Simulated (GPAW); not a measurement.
# Local fields in the sheet polarisability of CrTe2 (2H monolayer)

Wanted: the sheet polarisability of CrTe2 (2H monolayer), with cost.

Method: PBE and many-body steps on it, plane waves, in GPAW 26.7.0.

## (1) The structure

The cell holds 3 atoms: 1 Cr and 2 Te. Cell: a = 3.469 Å, b = 3.469 Å, c = 14.600 Å, α = 90.0°, β = 90.0°, γ = 120.0°. Vacuum lies along c.

Structure file:

```xyz
3
Lattice="3.4691 0.0000 0.0000 -1.7346 3.0044 0.0000 0.0000 0.0000 14.6000" Properties=species:S:1:pos:R:3
Cr    0.0000    2.0029    7.3000
Te    1.7346    1.0015    9.0049
Te    1.7346    1.0015    5.5951
```

The structure was relaxed with PBE. The runs that relaxed it are not among those shown. Spin-orbit coupling is left out unless a step names it.

## (2) Empty states on the mesh, 21×21×1 mesh, 202 bands

This step: GPAW 26.7.0; DFT, PBE, plane waves, PAW.

The sums over transitions need many empty states on a uniform mesh; this step solves for them.

run.py reads:

```python
import json
import numpy as np
from gpaw.mpi import world
from gpaw import GPAW

calc = GPAW('gs.gpw').fixed_density(kpts={'size': (21, 21, 1), 'gamma': True},
    nbands=235,
    convergence={'bands': 202},
    txt='nscf.txt')
calc.write('full.gpw', mode='all')
res = {}
kpts = calc.get_ibz_k_points()
res['kpts'] = kpts
res['eigenvalues'] = [calc.get_eigenvalues(kpt=k) for k in range(len(kpts))]
res['n_electrons'] = calc.get_number_of_electrons()

if world.rank == 0:
    with open('result.json', 'w') as f:
        json.dump(res, f, default=lambda x: x.tolist())
```

Launch:

```sh
mpirun -n 4 gpaw python run.py
```

Numbers of over 12 decimals in the logs are rounded to 6 here.

The log of the run:

```text
Diagonalizing LCAO Hamiltonian
Converting LCAO to pw mode
convergence criteria:
- Maximum integral of absolute [eigenst]ate change: 4e-08 eV^2 / valence electron
maximum number of iterations: 100

SCF iterations
|iter     |     time |      energy | eigst |  dens |
|iter:   1|  |             | +4.52 |       |
|iter:   2|  |             | +3.38 |       |
|iter:   3|  |             | +2.31 |       |
[...]
|iter:  15|  |             | -7.06 |       |
|iter:  16|  |             | -7.34 |       |
|iter:  17|  |             | -7.65c|       |
SCF steps: 17
  __  _  _
 | _ |_)|_||  |
 |__||  | ||/\| - 26.7.0

Input parameters:
  mode=PW(ecut=450.000000),
  convergence={'bands': 202},
  gpts=array([18, 18, 72]),
  kpts=MonkhorstPack(size=(21, 21, 1), gamma=True),
  maxiter=100,
  nbands=235,
  occupations=Occupations(name='fermi-dirac', width=0.001, fixmagmom=False),
  parallel={},
  xc=XC(name='PBE')
# Writing to full.gpw (mode='all')
  [... matrices ...]

timing:  # [seconds]
  Total: 0.926  # ━━━━━━━━━━━━━━━━━━━━━━━━━━━━━━━━━━━━━━━━━━━━━━━━━━━━━━━━━━━
```

Wall time 6.2 min (4 MPI ranks of Arm Neoverse V1, shared host); peak memory 1.5 GiB.

Numbers from this step:

```
gap                                                           : 0.5275 eV
k of the valence top                                          : 0.3333, 0.3333, 0
k of the conduction bottom                                    : 0.3333, 0.3333, 0
least direct gap                                              : 0.5275 eV
k points computed                                             : 48
lowest point of the top converged band, above the valence top : 62.5851 eV
```

On this mesh the gap is 0.527 eV.

## (3) RPA response

The response function is computed on a frequency grid, with local fields up to the given cutoff.

This step: linear response, RPA, on PBE, plane waves, PAW.

run.py reads:

```python
import json
import numpy as np
from gpaw.mpi import world
from gpaw.response.df import DielectricFunction

df = DielectricFunction('full.gpw',
    ecut=50,
    nbands=202,
    eta=0.2,
    frequencies={'type': 'nonlinear', 'domega0': 0.05, 'omega2': 10.0},
    intraband=False,
    truncation='2D',
    txt='df.txt')
res = {'optical': {}, 'eels': []}
for d in 'x':
    y0, y = df.get_polarizability(direction=d, xc='RPA', filename=None)
    res['optical'][d] = [y0.real, y0.imag, y.real, y.imag]
res['w'] = df.get_frequencies()
for q_c in [[0.0476190476, 0, 0], [0.2380952381, 0, 0], [0.4761904762, 0, 0], [0.7619047619, 0, 0], [1.2380952381, 0, 0]]:
    res['eels'].append(df.get_eels_spectrum(q_c=q_c, xc='RPA', filename=None))

if world.rank == 0:
    with open('result.json', 'w') as f:
        json.dump(res, f, default=lambda x: x.tolist())
```

Launch:

```sh
mpirun -n 4 gpaw python run.py
```

The log of the run:

```text
Using integrator: PointIntegrator
NonLinearFrequencyDescriptor(from 0.000 to 77.361 eV, 369 points)
Nonperiodic BCs:  [False False  True]
Using integrator: PointIntegrator
NonLinearFrequencyDescriptor(from 0.000 to 77.361 eV, 369 points)
Nonperiodic BCs:  [False False  True]

Calculating chi0 body with:
    Ground state adapter containing:
    Number of spins: 1
    Number of kpoints: 441
    Number of irreducible kpoints: 48
    Number of completely occupied states: 9
    Number of partially occupied states: 9
    Occupied states memory: 3.20361328125 M / cpu

    Linear response parametrization:
    q_c: [0.0, 0.0, 0.0]
    Number of frequency points: 369
    Planewave cutoff: 50.0
    Number of bands: 202
    Number of planewaves: 101
    Broadening (eta): 0.2
    comm.size: 4
    kncomm.size: 4
    blockcomm.size: 1

    Memory estimate of potentially large arrays:
        chi0_wGG: 57.436661 M / cpu
Integrating chi0 body.

Symmetries of q_c:
    Direct symmetries (Uq -> q): 12
    Indirect symmetries (TUq -> q): 12
In total 24 allowed symmetries.

  [... matrices ...]
48 groups of equivalent kpoints. 89.115646% reduction.

Integral kind: spectral function

Calculating chi0 optical extensions with:
    Ground state adapter containing:
    Number of spins: 1
    Number of kpoints: 441
    Number of irreducible kpoints: 48
    Number of completely occupied states: 9
    Number of partially occupied states: 9
    Occupied states memory: 3.20361328125 M / cpu

    Linear response parametrization:
    Number of frequency points: 369
    Planewave cutoff: 50.0
    Number of bands: 202
    Number of planewaves: 101
    Broadening (eta): 0.2
Integrating chi0 head and wings.

Symmetries of q_c:
    Direct symmetries (Uq -> q): 12
    Indirect symmetries (TUq -> q): 12
In total 24 allowed symmetries.

  [... matrices ...]
48 groups of equivalent kpoints. 89.115646% reduction.

Integral kind: spectral function wings

Calculating chi0 body with:
    Ground state adapter containing:
    Number of spins: 1
    Number of kpoints: 441
    Number of irreducible kpoints: 48
    Number of completely occupied states: 9
    Number of partially occupied states: 9
    Occupied states memory: 3.20361328125 M / cpu

    Linear response parametrization:
    q_c: [0.0476190476, 0.0, 0.0]
    Number of frequency points: 369
    Planewave cutoff: 50.0
    Number of bands: 202
    Number of planewaves: 103
    Broadening (eta): 0.2
    comm.size: 4
    kncomm.size: 4
    blockcomm.size: 1

    Memory estimate of potentially large arrays:
        chi0_wGG: 59.733902 M / cpu
Integrating chi0 body.

Symmetries of q_c:
    Direct symmetries (Uq -> q): 4
    Indirect symmetries (TUq -> q): 0
In total 4 allowed symmetries.

  [... matrices ...]
231 groups of equivalent kpoints. 47.619048% reduction.

Integral kind: spectral function

[... 4 further calls ...]
```

Wall time 5.8 min (4 MPI ranks); peak memory 2.2 GiB.

Numbers from this step:

* static polarisability of the sheet (Å): 13.27
* the same without local fields: 14.17

The static value is 13.27.

RPA, broadening 0.2 eV. Im polarisability of the sheet against photon energy; read off at these points:

```
photon energy (eV)  xx, no local fields (Å)  xx, local fields (Å)
               0.0                        0                     0
               1.0                     7.16                  6.64
               2.0                     8.30                  8.05
               2.6                     13.9                  13.3
               3.0                     9.73                  9.44
               3.8                     8.91                  8.30
               4.0                     8.33                  7.85
               5.0                     2.25                  2.28
               6.0                     1.29                  1.21
               7.0                     2.70                  2.17
               7.8                     3.21                  2.75
               8.0                     3.05                  2.70
               9.0                     2.21                  2.03
              10.0                     1.93                  1.56
              10.8                     3.28                  1.48
              11.0                     2.87                  1.56
              12.0                     2.59                  1.79
              13.0                     1.29                  1.81
              14.0                     1.02                  1.68
              15.0                    0.700                  1.15
              16.0                    0.390                 0.790
              17.0                    0.283                 0.452
              18.0                    0.195                 0.297
              19.0                    0.157                 0.220
              20.0                    0.143                 0.176
              21.0                    0.137                 0.186
              22.0                    0.114                 0.149
              23.0                   0.0913                 0.116
              24.0                   0.0616                0.0779
              25.0                   0.0745                0.0800
              26.0                   0.0621                0.0843
              27.0                   0.0536                0.0709
              28.0                   0.0515                0.0648
              29.0                   0.0423                0.0577
              30.0                   0.0398                0.0552
              31.0                   0.0383                0.0545
              32.0                   0.0322                0.0439
              33.0                   0.0280                0.0377
              34.0                   0.0290                0.0386
              35.0                   0.0266                0.0369
              36.0                   0.0230                0.0350
              37.0                   0.0213                0.0303
              38.0                   0.0191                0.0247
              39.0                   0.0178                0.0212
```

## (4) RPA response, local-field cutoff (21×21×1 mesh, 202 bands, screening to 15 eV, broadening 0.2 eV)

run.py, as its differences from that of step 3:

```diff
@@ -6,3 +6,3 @@
 df = DielectricFunction('full.gpw',
-    ecut=50,
+    ecut=15,
     nbands=202,
@@ -18,3 +18,3 @@
 res['w'] = df.get_frequencies()
-for q_c in [[0.0476190476, 0, 0], [0.2380952381, 0, 0], [0.4761904762, 0, 0], [0.7619047619, 0, 0], [1.2380952381, 0, 0]]:
+for q_c in [[0.4761904762, 0, 0]]:
     res['eels'].append(df.get_eels_spectrum(q_c=q_c, xc='RPA', filename=None))
```

Launch:

```sh
mpirun -n 4 gpaw python run.py
```

The log of the run:

```text
Using integrator: PointIntegrator
NonLinearFrequencyDescriptor(from 0.000 to 77.361 eV, 369 points)
Nonperiodic BCs:  [False False  True]
Using integrator: PointIntegrator
NonLinearFrequencyDescriptor(from 0.000 to 77.361 eV, 369 points)
Nonperiodic BCs:  [False False  True]

Calculating chi0 body with:
    Ground state adapter containing:
    Number of spins: 1
    Number of kpoints: 441
    Number of irreducible kpoints: 48
    Number of completely occupied states: 9
    Number of partially occupied states: 9
    Occupied states memory: 3.20361328125 M / cpu

    Linear response parametrization:
    q_c: [0.0, 0.0, 0.0]
    Number of frequency points: 369
    Planewave cutoff: 15.0
    Number of bands: 202
    Number of planewaves: 9
    Broadening (eta): 0.2
    comm.size: 4
    kncomm.size: 4
    blockcomm.size: 1

    Memory estimate of potentially large arrays:
        chi0_wGG: 0.456070 M / cpu
Integrating chi0 body.

Symmetries of q_c:
    Direct symmetries (Uq -> q): 12
    Indirect symmetries (TUq -> q): 12
In total 24 allowed symmetries.

  [... matrices ...]
48 groups of equivalent kpoints. 89.115646% reduction.

Integral kind: spectral function

Calculating chi0 optical extensions with:
    Ground state adapter containing:
    Number of spins: 1
    Number of kpoints: 441
    Number of irreducible kpoints: 48
    Number of completely occupied states: 9
    Number of partially occupied states: 9
    Occupied states memory: 3.20361328125 M / cpu

    Linear response parametrization:
    Number of frequency points: 369
    Planewave cutoff: 15.0
    Number of bands: 202
    Number of planewaves: 9
    Broadening (eta): 0.2
Integrating chi0 head and wings.

Symmetries of q_c:
    Direct symmetries (Uq -> q): 12
    Indirect symmetries (TUq -> q): 12
In total 24 allowed symmetries.

  [... matrices ...]
48 groups of equivalent kpoints. 89.115646% reduction.

Integral kind: spectral function wings

Calculating chi0 body with:
    Ground state adapter containing:
    Number of spins: 1
    Number of kpoints: 441
    Number of irreducible kpoints: 48
    Number of completely occupied states: 9
    Number of partially occupied states: 9
    Occupied states memory: 3.20361328125 M / cpu

    Linear response parametrization:
    q_c: [0.4761904762, 0.0, 0.0]
    Number of frequency points: 369
    Planewave cutoff: 15.0
    Number of bands: 202
    Number of planewaves: 20
    Broadening (eta): 0.2
    comm.size: 4
    kncomm.size: 4
    blockcomm.size: 1

    Memory estimate of potentially large arrays:
        chi0_wGG: 2.252197265625 M / cpu
Integrating chi0 body.

Symmetries of q_c:
    Direct symmetries (Uq -> q): 4
    Indirect symmetries (TUq -> q): 0
In total 4 allowed symmetries.

  [... matrices ...]
231 groups of equivalent kpoints. 47.619048% reduction.

Integral kind: spectral function
```

Elapsed: 68 s, on 4 MPI ranks; peak memory 1.4 GiB.

This step gave:

```yaml
static_polarisability_of_the_sheet_a: 14.17
the_same_without_local_fields: 14.17
```

The static value is 14.17.

[end of part 1 of 2]

[Paths, hosts, dates, memory and timing lines, banners, echoed tables and standing remarks are left out of the program output.]

[Logs are printed without paths, hosts, clocks, repeated set-up lines and the standing remarks that a program may print on its own settings, such as how far it seeks lower states.]

[Runs of the session that timed out or met a known fault of the program may be left out.]

[Hosts, paths, dates, database ids (printed as entryN), source tags and the programs' standing remarks are cut or masked in the printed files.]
